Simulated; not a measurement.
# 5-layer 1T-MgF2 (AA) in a perpendicular field

Aim: how the 5-layer 1T-MgF2 (AA) screens a field along its normal, and what the field does to its bands. A positive field points along +c.

Program: an electronic-structure code. Level of theory: plane-wave DFT, LDA, built-in PAW. Results are calculated unless marked as measured.

## Step 1: The starting structure

The cell holds 15 atoms: 10 F and 5 Mg. Its edges and angles: a = 3.100 Å, b = 3.100 Å, c = 70.444 Å, α = 90.0°, β = 90.0°, γ = 120.0°. Regions: layer 1: 1T-MgF2, 3 atoms (2 F and 1 Mg); layer 2: 1T-MgF2, 3 atoms (2 F and 1 Mg); layer 3: 1T-MgF2, 3 atoms (2 F and 1 Mg); layer 4: 1T-MgF2, 3 atoms (2 F and 1 Mg); layer 5: 1T-MgF2, 3 atoms (2 F and 1 Mg). Vacuum lies along c.

Coordinates:

```cif
data_structure
_symmetry_space_group_name_H-M 'P 1'
_symmetry_Int_Tables_number 1
_cell_length_a 3.1000
_cell_length_b 3.1000
_cell_length_c 70.4443
_cell_angle_alpha 90.000
_cell_angle_beta 90.000
_cell_angle_gamma 120.000
_cell_volume 586.27
loop_
_atom_site_label
_atom_site_type_symbol
_atom_site_fract_x
_atom_site_fract_y
_atom_site_fract_z
_atom_site_occupancy
F1 F 0.66667 0.33333 0.35986 1
Mg2 Mg 0.00000 0.00000 0.37256 1
F3 F 0.33333 0.66667 0.38525 1
F4 F 0.66667 0.33333 0.42358 1
Mg5 Mg 0.00000 0.00000 0.43628 1
F6 F 0.33333 0.66667 0.44897 1
F7 F 0.66667 0.33333 0.48730 1
Mg8 Mg 0.00000 0.00000 0.50000 1
F9 F 0.33333 0.66667 0.51270 1
F10 F 0.66667 0.33333 0.55103 1
Mg11 Mg 0.00000 0.00000 0.56372 1
F12 F 0.33333 0.66667 0.57642 1
F13 F 0.66667 0.33333 0.61475 1
Mg14 Mg 0.00000 0.00000 0.62744 1
F15 F 0.33333 0.66667 0.64014 1
```

## Step 2: Relaxing the slab

The starting cell is a guess, so the in-plane lattice and the atoms are relaxed first, with the slab cut off from its images along the normal.

Input file input.yaml:

```yaml
crystal:
  lattice:
    - [3.1, 0.0, 0.0]
    - [-1.55, 2.6846787517, 0.0]
    - [0.0, 0.0, 70.4442719131]
  atoms:
    - { symbol: F, position: [0.6666666667, 0.3333333333, 0.3598589255] }
    - { symbol: Mg, position: [0.0, 0.0, 0.3725558726] }
    - { symbol: F, position: [0.3333333333, 0.6666666667, 0.3852528196] }
    - { symbol: F, position: [0.6666666667, 0.3333333333, 0.4235809892] }
    - { symbol: Mg, position: [0.0, 0.0, 0.4362779363] }
    - { symbol: F, position: [0.3333333333, 0.6666666667, 0.4489748833] }
    - { symbol: F, position: [0.6666666667, 0.3333333333, 0.4873030529] }
    - { symbol: Mg, position: [0.0, 0.0, 0.5] }
    - { symbol: F, position: [0.3333333333, 0.6666666667, 0.5126969471] }
    - { symbol: F, position: [0.6666666667, 0.3333333333, 0.5510251167] }
    - { symbol: Mg, position: [0.0, 0.0, 0.5637220637] }
    - { symbol: F, position: [0.3333333333, 0.6666666667, 0.5764190108] }
    - { symbol: F, position: [0.6666666667, 0.3333333333, 0.6147471804] }
    - { symbol: Mg, position: [0.0, 0.0, 0.6274441274] }
    - { symbol: F, position: [0.3333333333, 0.6666666667, 0.6401410745] }
  periodic: [true, true, false]
kpoints:
  mp_grid: { grid: [12, 12, 1] }
hamiltonian:
  xc: lda
scf:
  occupations: { method: fermi_dirac, width: 0.05 }
  convergence: { dr2_threshold: 1.0e-09 }
relax:
  f_tol: 0.004
  max_steps: 90
  cell: {}
output:
  write_potential: true
  write_density: true
  volumetric_format: npy
```

On the command line:

```console
$ dft run input.yaml --threads 4 --pin off --max-ram 12288MiB --backend cpu --events-out ev --progress --plain --runs-dir out
```

Numbers of over 12 decimals in the logs are rounded to 6 here.

Log:

```text
Warning: relax.cell: scf.convergence.dr2_threshold = 1e-9 eV is looser than the 1.69544838781e-10 eV advised for a relaxation that steers and ends on the stress (1e-10 eV for each atom of the cell: 15, times the square of relax.cell.stress_2d_tol = 0.05 N/m over 29.7 Å (the atoms' height at the walk's start and 5 Å past either face), 1.681e-2 GPa, over a crystal's default 0.05). What an SCF threshold leaves in a stress goes as its square root, and in the free energy as the threshold itself, and one threshold admits the most on a small cell: [figures from the program's tests cut] Set scf.convergence.dr2_threshold to 1.69544838781e-10 eV or tighter. [rest of the remark cut]
Engine: dft, aarch64-unknown-linux-gnu
Pseudopotentials: kind: paw
Pseudopotential: F, paw, valence charge 7, recommended cutoff 420 eV (normal), F.paw
Pseudopotential: Mg, paw, valence charge 10, recommended cutoff 420 eV (normal), Mg.paw
Functional definition: SPW92
  exchange = slater_x
  correlation = pw_c
Crystal: 15 atoms, lattice volume = 586.273 Å³
Basis set: ecut = 420 eV, 11407 PW (Γ)
Bands: 75, of which v1, the nominal top of the filled ones, is band 60 counted from 1 (59 counted from 0)
Symmetry: 12 space group operations
Space group: P-3m1 (ITA 164), of the structure as read, at distance tolerance 8.4e-5 Å
k-points: 19 of 144
Non-local potential: F, projectors of the file, l = 0: 2, l = 1: 2, l = 2: 1
Non-local potential: Mg, projectors of the file, l = 0: 3, l = 1: 2, l = 2: 1
PAW form: soft (Blöchl's): semilocal exchange-correlation on the pseudo side does not see the compensation charge
PAW frozen core: F, regenerated for the run's functional, and the local potential with it (the file was generated under x = pbe(κ = 0.804, μ = 0.219515), c = pbe(β = 0.066725))
PAW frozen core: Mg, regenerated for the run's functional, and the local potential with it (the file was generated under x = pbe(κ = 0.804, μ = 0.219515), c = pbe(β = 0.066725))
PAW one-centre angular grid: F, 110 points (default); XC on 64 Gauss nodes
PAW one-centre angular grid: Mg, 110 points (default); XC on 64 Gauss nodes
Initial density: superposition of atomic densities (neutral atoms: chi_scale 0, normalization atom), corrected by the library's trained network
Initial wavefunctions: pseudopotential atomic-orbital guess
Functional: x = slater, c = lda
SCF iter   1: F=—  HF=-17469.675329 eV  |F-HF|=—  |Δ(HF+E_count)|=         —  Δρ=1.06e-2  dr2=4.40e-1  ethr=1.77e-3  ⟨swp⟩=14.2  Hψ=8937  notcnv=0  defer=37
preconditioner: auto → Resta (q_TF=auto, 2.094 Å⁻¹)  ε∞=1.6  [insulator: Δε(μ)=6.406 eV  Ē_g=17.543 eV  σ=0.050 eV  W_gap=1.00  n_scr=46 (ndim 8)  ℏωp=13.7 eV  f_vac=0.689  D(μ)=0.00/eV (n_scr^D=0)  ε∞_Penn≈1.6  vacuum switching on, ρ_ref=2.2e-2 e/Å³]
SCF iter   2: F=—  HF=-17469.534901 eV  |F-HF|=—  |Δ(HF+E_count)|=   1.40e-1  Δρ=3.83e-3  dr2=2.89e-2  ethr=3.67e-4  ⟨swp⟩=3.3  Hψ=2791  notcnv=0  defer=182
SCF iter   3: F=—  HF=-17469.522863 eV  |F-HF|=—  |Δ(HF+E_count)|=   1.20e-2  Δρ=8.88e-4  dr2=2.79e-3  ethr=2.41e-5  ⟨swp⟩=3.3  Hψ=3129  notcnv=0  defer=182
SCF iter   4: F=—  HF=-17469.521840 eV  |F-HF|=—  |Δ(HF+E_count)|=   1.02e-3  Δρ=2.59e-4  dr2=1.49e-4  ethr=2.32e-6  ⟨swp⟩=2.8  Hψ=2701  notcnv=0  defer=182
SCF iter   5: F=—  HF=-17469.521802 eV  |F-HF|=—  |Δ(HF+E_count)|=   3.76e-5  Δρ=4.59e-5  dr2=8.00e-6  ethr=1.25e-7  ⟨swp⟩=2.8  Hψ=2321  notcnv=0  defer=182
SCF iter   6: F=—  HF=-17469.521929 eV  |F-HF|=—  |Δ(HF+E_count)|=   1.27e-4  Δρ=1.46e-5  dr2=5.81e-7  ethr=6.66e-9  ⟨swp⟩=3.0  Hψ=2947  notcnv=0  defer=182
SCF iter   7: F=—  HF=-17469.521929 eV  |F-HF|=—  |Δ(HF+E_count)|=   1.62e-7  Δρ=3.85e-6  dr2=4.56e-8  ethr=4.84e-10  ⟨swp⟩=2.8  Hψ=2724  notcnv=0  defer=182
SCF iter   8: F=—  HF=-17469.521929 eV  |F-HF|=—  |Δ(HF+E_count)|=   2.02e-9  Δρ=1.43e-6  dr2=6.44e-9  ethr=3.80e-11  ⟨swp⟩=3.1  Hψ=2611  notcnv=0  defer=182
SCF iter   9: F=-17469.521929 eV  HF=-17469.521929 eV  |F-HF|=2.18e-10  |Δ(HF+E_count)|=   1.41e-9  Δρ=2.97e-7  dr2=3.21e-10  ethr=1.00e-12  ⟨swp⟩=10.9  Hψ=10009  notcnv=0
SCF 1 converged in 9 iterations: F = -17469.521929 eV  dr2 = 3.21e-10
  greatest PAW one-centre occupation: 1.000 electrons in one spin orbital (limit 2), on the Mg atom at site 13 (counted from 0), in its partial waves of l = 1
relax step   1: F+E_penalty+E_count = -17469.52192914 eV  Δ(F+E_penalty+E_count) = +0.000e0 eV  max|allowed force component| = 3.683e-2 eV/Å  Δτ_max = 0.0000 Å  P = -9.889 N/m  Ω = 586.273 Å³  fix = [c, alpha, beta]  reactions: c -0.000 N/m  (9 SCF iters, accepted)
Crystal: 15 atoms, lattice volume = 573.171 Å³
Basis set: ecut = 420 eV, 11131 PW (Γ)
Initial density: handed on by an earlier stage of this run
Initial wavefunctions: those handed on with the density
iter 1 solved again at ethr=1.47e-4 eV; its pass at ethr=3.10e-3 eV (dr2=1.77e-1 eV) is discarded
SCF iter   1: F=—  HF=-17469.686081 eV  |F-HF|=—  |Δ(HF+E_count)|=         —  Δρ=6.73e-3  dr2=1.77e-1  ethr=1.47e-4  ⟨swp⟩=5.5  Hψ=8751  notcnv=0  defer=5
preconditioner: auto → Resta (q_TF=auto, 2.102 Å⁻¹)  ε∞=1.6  [insulator: Δε(μ)=6.810 eV  Ē_g=18.010 eV  σ=0.050 eV  W_gap=1.00  n_scr=46 (ndim 8)  ℏωp=13.9 eV  f_vac=0.692  D(μ)=0.00/eV (n_scr^D=0)  ε∞_Penn≈1.6  vacuum switching on, ρ_ref=2.4e-2 e/Å³]
SCF iter   2: F=—  HF=-17469.648759 eV  |F-HF|=—  |Δ(HF+E_count)|=   3.73e-2  Δρ=3.27e-3  dr2=3.06e-2  ethr=1.47e-4  ⟨swp⟩=4.2  Hψ=2797  notcnv=0  defer=24
SCF iter   3: F=—  HF=-17469.646706 eV  |F-HF|=—  |Δ(HF+E_count)|=   2.05e-3  Δρ=1.29e-3  dr2=5.52e-3  ethr=2.55e-5  ⟨swp⟩=3.6  Hψ=2992  notcnv=0  defer=51
SCF iter   4: F=—  HF=-17469.645473 eV  |F-HF|=—  |Δ(HF+E_count)|=   1.23e-3  Δρ=3.02e-4  dr2=2.75e-4  ethr=4.60e-6  ⟨swp⟩=2.7  Hψ=2370  notcnv=0  defer=51
SCF iter   5: F=—  HF=-17469.645476 eV  |F-HF|=—  |Δ(HF+E_count)|=   3.14e-6  Δρ=8.71e-5  dr2=2.82e-5  ethr=2.29e-7  ⟨swp⟩=3.0  Hψ=2506  notcnv=0  defer=51
SCF iter   6: F=—  HF=-17469.645477 eV  |F-HF|=—  |Δ(HF+E_count)|=   8.97e-7  Δρ=2.64e-5  dr2=1.41e-6  ethr=2.35e-8  ⟨swp⟩=2.6  Hψ=2524  notcnv=0  defer=53
SCF iter   7: F=—  HF=-17469.645596 eV  |F-HF|=—  |Δ(HF+E_count)|=   1.19e-4  Δρ=4.79e-6  dr2=8.02e-8  ethr=1.17e-9  ⟨swp⟩=2.7  Hψ=2564  notcnv=0  defer=60
SCF iter   8: F=—  HF=-17469.645596 eV  |F-HF|=—  |Δ(HF+E_count)|=   1.23e-8  Δρ=1.09e-6  dr2=3.99e-9  ethr=6.68e-11  ⟨swp⟩=2.9  Hψ=2557  notcnv=0  defer=60
SCF iter   9: F=—  HF=-17469.645596 eV  |F-HF|=—  |Δ(HF+E_count)|=  5.93e-10  Δρ=7.14e-7  dr2=1.62e-9  ethr=1.00e-12  ⟨swp⟩=11.0  Hψ=10129  notcnv=0
[...]
relax step   9: F+E_penalty+E_count = -17469.68903153 eV  Δ(F+E_penalty+E_count) = -5.055e-3 eV  max|allowed force component| = 1.461e-3 eV/Å  Δτ_max = 0.0048 Å  P = +0.037 N/m  Ω = 559.784 Å³  energy of the carried Pulay correction = +4.103e-3 eV  fix = [c, alpha, beta]  reactions: c +0.000 N/m  (7 SCF iters, accepted)
relax step  10: F+E_penalty+E_count = -17469.68902249 eV  Δ(F+E_penalty+E_count) = +9.039e-6 eV  max|allowed force component| = 8.375e-4 eV/Å  Δτ_max = 0.0108 Å  P = +0.006 N/m  Ω = 559.799 Å³  energy of the carried Pulay correction = +4.076e-3 eV  fix = [c, alpha, beta]  reactions: c +0.000 N/m  (8 SCF iters, accepted)
relax step  11: F+E_penalty+E_count = -17469.68515403 eV  Δ(F+E_penalty+E_count) = +3.868e-3 eV  max|allowed force component| = 7.924e-4 eV/Å  Δτ_max = 0.0000 Å  P = -0.060 N/m  Ω = 559.799 Å³  fix = [c, alpha, beta]  reactions: c -0.000 N/m  stress off target by 6.00e-2 N/m on what of the cell is left free  SCF on the basis re-selected at this cell (its energy is not comparable with the rows above)  (4 SCF iters)
relax step  12: F+E_penalty+E_count = -17469.68543530 eV  Δ(F+E_penalty+E_count) = -2.813e-4 eV  max|allowed force component| = 1.073e-4 eV/Å  Δτ_max = 0.0005 Å  P = -0.000 N/m  Ω = 559.646 Å³  energy of the carried Pulay correction = +2.764e-4 eV  fix = [c, alpha, beta]  reactions: c -0.000 N/m  (5 SCF iters, accepted)
iter 1 solved again at ethr=1.59e-7 eV; its pass at ethr=3.10e-3 eV (dr2=1.91e-4 eV) is discarded
SCF iter   1: F=—  HF=-17469.685005 eV  |F-HF|=—  |Δ(HF+E_count)|=         —  Δρ=2.61e-6  dr2=6.08e-9  ethr=1.59e-7  ⟨swp⟩=7.1  Hψ=15643  notcnv=0  defer=4
eigensolver tolerance schedule: the retry pair's looser diagonalisation over-reported the residual by 31417.33 of it (diagonalisation noise at an unbounded share of the residual, at the tolerance the schedule requests for it); recorded, not acted on — ethr = c·dr2/N_el stays at c = 1.0e-1
SCF iter   2: F=—  HF=-17469.685136 eV  |F-HF|=—  |Δ(HF+E_count)|=   1.31e-4  Δρ=1.20e-6  dr2=1.49e-9  ethr=5.07e-12  ⟨swp⟩=5.6  Hψ=5542  notcnv=0  defer=1
SCF iter   3: F=-17469.685136 eV  HF=-17469.685136 eV  |F-HF|=1.07e-9  |Δ(HF+E_count)|=  5.78e-10  Δρ=5.24e-7  dr2=2.64e-10  ethr=1.00e-12  ⟨swp⟩=22.1  Hψ=11568  notcnv=0
SCF 13 converged in 3 iterations: F = -17469.685136 eV  dr2 = 2.64e-10
relax step  13: F+E_penalty+E_count = -17469.68513627 eV  Δ(F+E_penalty+E_count) = +2.990e-4 eV  max|allowed force component| = 1.038e-4 eV/Å  Δτ_max = 0.0000 Å  P = -0.004 N/m  Ω = 559.646 Å³  fix = [c, alpha, beta]  reactions: c -0.000 N/m  stress off target by 3.74e-3 N/m on what of the cell is left free  SCF on the basis re-selected at this cell (its energy is not comparable with the rows above)  (3 SCF iters)
basis re-selected at this cell: Δ(F+E_penalty+E_count) = +2.990e-4 eV, ΔP = -0.003 N/m vs the last step (what re-selecting the basis moved, of the pressure what is left beyond the Pulay correction that the steps carried, after the strain that the cell walked since its last selection, with what the two solves' SCF thresholds leave and, on support functions, any second-order correction that the steps lacked; it is no m [...]
WARN: The output density's exchange-correlation potential varies sharply where the density is thin. Do not read a vacuum level from v_tot or v_xc, or from such a field of the output density. On a cell that repeats whose density bears no net charge and no dipole along the vacuum's axis use v_es (v_loc + v_h of the components); under efield.dipole_correction with no amplitude use v_es + v_field, which holds any externa [...]
SCF converged after 3 iterations
Free energy (F): -17469.685136 eV
Harris-Foulkes:  -17469.685136 eV  (|F-HF|=1.07e-9)
Internal energy: -17469.685136 eV  (E = F + TS)
E sigma→0 (E₀):  -17469.685136 eV
Fermi energy:    -6.276558 eV
--- Per-component energies (eV) ---
  E_band       = -3489.703676
  E_kinetic    = 2456.231181
  E_local      = -1762724.761424  (includes V_loc(G=0)·N_el)
  E_nonlocal   = 1236.587847
  E_hartree    = 878781.059542
  E_xc         = -932.204060
  E_vxc        = -1207.828452  (∫ρ·V_xc dr)
  E_paw        = -3232.220899  (= ΣΔE_a)
  E_vpaw       = -812.070528  (= ΣTr[D̂ρ^β])
  E_aug_tail   = 0.020283  (compensation charges beyond the density's cutoff)
  E_ewald      = 866943.717480
  E_core_change = 1.884914  (= ΣΔE_core)
  E_smearing   = -0.000000  (= −TS)
  E_closure    = 0.000000  (closes the sum)
  Σ components = -17469.685136   (vs F -17469.685136, Δ=0.00e0)
--- Forces (eV/Å), atoms counted from 1 ---
  atom   1  F      0.00000000    -0.00000000    -0.00009552
  atom   2  Mg    -0.00000000     0.00000000     0.00000637
  atom   3  F     -0.00000000     0.00000000     0.00010155
  atom   4  F      0.00000000    -0.00000000    -0.00010376
  atom   5  Mg     0.00000000     0.00000000    -0.00001634
  atom   6  F      0.00000000     0.00000000     0.00008762
  atom   7  F      0.00000000    -0.00000000    -0.00003165
  atom   8  Mg     0.00000000    -0.00000000     0.00000000
  atom   9  F      0.00000000     0.00000000     0.00003165
  atom  10  F      0.00000000    -0.00000000    -0.00008762
  atom  11  Mg     0.00000000     0.00000000     0.00001634
  atom  12  F     -0.00000000     0.00000000     0.00010376
  atom  13  F      0.00000000    -0.00000000    -0.00010155
  atom  14  Mg     0.00000000    -0.00000000    -0.00000637
  atom  15  F      0.00000000     0.00000000     0.00009552
  max |Σ_I F_I| component: 3.47e-18 eV/Å
--- 2D stress c σ (N/m, compression-positive) ---
       -0.003744       0.000000       0.000000
        0.000000      -0.003744      -0.000000
        0.000000      -0.000000      -0.000000
  P = ½ c Tr σ = -0.0037 N/m
--- Band table (eV; the first three rows and the last of 19) ---
  k-point 0: bands = [... 56 lower, -10.4864, -10.3479, -10.0581, -9.8560, -2.8791, -2.6321, -2.2384, -1.7283 (-1.7283°), ... 11 higher]
  k-point 1: bands = [... 56 lower, -10.4280, -10.2129, -9.9980, -9.8410, -2.6046, -2.3729, -2.0013, -1.5159 (-1.5159°), ... 11 higher]
  k-point 2: bands = [... 56 lower, -10.2510, -10.0862, -9.9441, -9.8486, -1.8742, -1.6772, -1.3576 (-1.3576°), -0.9338 (-0.9338°), ... 11 higher]
  k-point 18: bands = [... 56 lower, -10.2852, -10.2852, -10.2004, -10.2004, 2.8818, 2.9887, 3.1510, 3.3299, ... 11 higher]
  ° read free of the cell's end (the report's vacuum.weakly_bound_levels)
  °? not known for the slab's own: over its row's bound_up_to_ev there, or no deeper under its free states than its continued_xc_part_ev in size
--- Relaxed structure (10 steps of the walk, 10 accepted, 3 SCFs on fresh bases) ---
  F+E_penalty+E_count = -17469.68513627 eV   max|allowed force component| = 1.038e-4 eV/Å   (the final SCF, on the basis selected at the relaxed cell)
  cell:  # Å, volume = 559.6458 Å³
    - [3.028785, 0, 0]
    - [-1.514393, 2.623005, 0]
    - [0, 0, 70.4442719131]
  atoms:
    - { symbol: F, position: [0.666667, 0.333333, 0.367093] }
    - { symbol: Mg, position: [1.2819157340061074e-17, 0, 0.380178] }
    - { symbol: F, position: [0.333333, 0.666667, 0.393270] }
    - { symbol: F, position: [0.666667, 0.333333, 0.426976] }
    - { symbol: Mg, position: [6.375722800276451e-18, 0, 0.440069] }
    - { symbol: F, position: [0.333333, 0.666667, 0.453162] }
    - { symbol: F, position: [0.666667, 0.333333, 0.486907] }
    - { symbol: Mg, position: [0, 0, 0.500000] }
    - { symbol: F, position: [0.333333, 0.666667, 0.513093] }
    - { symbol: F, position: [0.666667, 0.333333, 0.546838] }
    - { symbol: Mg, position: [-6.3757228002764936e-18, 0, 0.559931] }
    - { symbol: F, position: [0.333333, 0.666667, 0.573024] }
    - { symbol: F, position: [0.666667, 0.333333, 0.606730] }
    - { symbol: Mg, position: [-1.2819157340061117e-17, 0, 0.619822] }
    - { symbol: F, position: [0.333333, 0.666667, 0.632907] }
```

Elapsed: 3.1 min, on 4 threads of Arm Neoverse V1, shared host; peak memory 1.5 GiB; 12 min of CPU time.

Step by step:

```csv
step,energy less that of the first step (eV),largest force component (eV/Å),volume (Å³)
1,0.0000,0.0368,586.27
2,-0.1237,0.1093,573.17
3,-0.1916,0.0277,559.17
4,-0.1953,0.0183,559.68
5,-0.1950,0.0292,561.48
6,-0.1939,0.0028,562.29
7,-0.1943,0.0006,562.08
8*,-0.1620,0.0008,562.08
9,-0.1671,0.0015,559.78
10,-0.1671,0.0008,559.80
11*,-0.1632,0.0008,559.80
12,-0.1635,0.0001,559.65
13*,-0.1632,0.0001,559.65
```

Relaxation steps marked * repeat the geometry before them on a plane-wave basis chosen anew for their cell, so energy and pressure can jump there.

The run keeps the 12 symmetry operations that it works with, so distortions that break them were not tested.

```csv
cell as run,before,after,change
a (Å),3.100,3.029,-2.3 %
b (Å),3.100,3.029,-2.3 %
```

The atoms that moved most (Å, along periodic axes as changes of fractional coordinates times the final cell, across vacuum about the mean position):

```csv
atom,dx,dy,dz,length
F13,0.000,0.000,-0.565,0.565
F3,0.000,0.000,0.565,0.565
Mg14,0.000,0.000,-0.537,0.537
Mg2,0.000,0.000,0.537,0.537
F15,0.000,0.000,-0.510,0.510
F1,0.000,0.000,0.510,0.510
F10,0.000,0.000,-0.295,0.295
F6,0.000,0.000,0.295,0.295
```

This step gave:

```yaml
gap_on_the_k_mesh: 6.961 eV
```

The lattice constant a goes from 3.100 to 3.029 Å.

(Part 1 of 4 ends here.)

[Logs are printed without paths, hosts, clocks, repeated set-up lines and the standing remarks that a program may print on its own settings, such as how far it seeks lower states.]

[Hosts, paths, dates, database ids (printed as entryN), source tags and the programs' standing remarks are cut or masked in the printed files.]

[Maps of the electrostatic potential energy from the program leave out the sawtooth potential of an applied field or a dipole correction, so their vacuum need not be flat; planar profiles and work functions include it.]
